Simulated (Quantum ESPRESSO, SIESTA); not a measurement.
# bcc Mo: pressure against volume, fitted and tested on a withheld row

System: bcc Mo, 1 Mo in the cell, space group Im-3m.

Method: Kohn-Sham DFT, PBEsol, GBRV 1.5 ultrasoft pseudopotentials, plane waves (Quantum ESPRESSO 7.5). Settings shared by all rows: setting pp gbrv-pbesol-1.5, setting xc PBEsol, setting ecut 45, setting ecutrho 270, setting stress on, setting alpha 0.3, setting mix plain, setting width 0.1, setting sym 1, setting ε 1.00e-8, setting k (14, 14, 14), 14×14×14 k-mesh.

Each row is one run; the cell is scaled evenly and the fractional positions agree within 0.0002.

The table, with one value held back (times on 2 MPI ranks of Arm Neoverse V1, shared host):

| volume (Å³/atom) | pressure (GPa) | time |
| --- | --- | --- |
| 14.515 | 16.54 | 5.4 s |
| 14.831 | 9.56 | 5.9 s |
| 15.146 | 3.14 | 6 s |
| 15.462 | -2.64 | 6 s |
| 15.777 | -7.86 | 6 s |
| 16.093 | -12.61 | 6.7 s |
| 16.408 | -16.84 | 6.8 s |
| 16.724 | ? | 6.8 s |
| 17.04 | -24.02 | 6.8 s |

Q: Fit the rows given and predict the pressure at volume = 16.724 Å³/atom.

**Law.** The bulk modulus is B = −dP/d ln V, and it changes with volume, so the pressure is fitted as a parabola in u = ln(V/15.777). In symbols, P = c0 + c1 u + c2 u², with pressure in GPa.

**Fit.** Least squares on 8 rows gives c0 = -7.8717, c1 = -249.497 and c2 = 518.925.

| volume (Å³/atom) | u | computed | fit | computed − fit |
| --- | --- | --- | --- | --- |
| 14.515 | -0.083371 | 16.54 | 16.536 | 0.004 |
| 14.831 | -0.061834 | 9.56 | 9.540 | 0.020 |
| 15.146 | -0.040817 | 3.14 | 3.176 | -0.036 |
| 15.462 | -0.020168 | -2.64 | -2.629 | -0.011 |
| 15.777 | 0 | -7.86 | -7.872 | 0.012 |
| 16.093 | 0.019831 | -12.61 | -12.615 | 0.005 |
| 16.408 | 0.039216 | -16.84 | -16.858 | 0.018 |
| 17.04 | 0.07701 | -24.02 | -24.008 | -0.012 |

At V = 15.777, where u = 0, the slope gives B = −dP/d ln V = 249 GPa. The fit crosses zero pressure at u = -0.0297, V = 15.32 Å³/atom.

**Prediction.** At volume = 16.724 Å³/atom, u = 0.058292, so the law predicts -20.652 GPa. The computed value is -20.62 GPa, 0.032 above the prediction (0.2 % of it). The row lies between fitted rows, so this is an interpolation. The miss is 1.8 times the rms residual of the fit, 0.018.

[Hosts, paths, dates, database ids (printed as entryN), source tags and the programs' standing remarks are cut or masked in the printed files.]
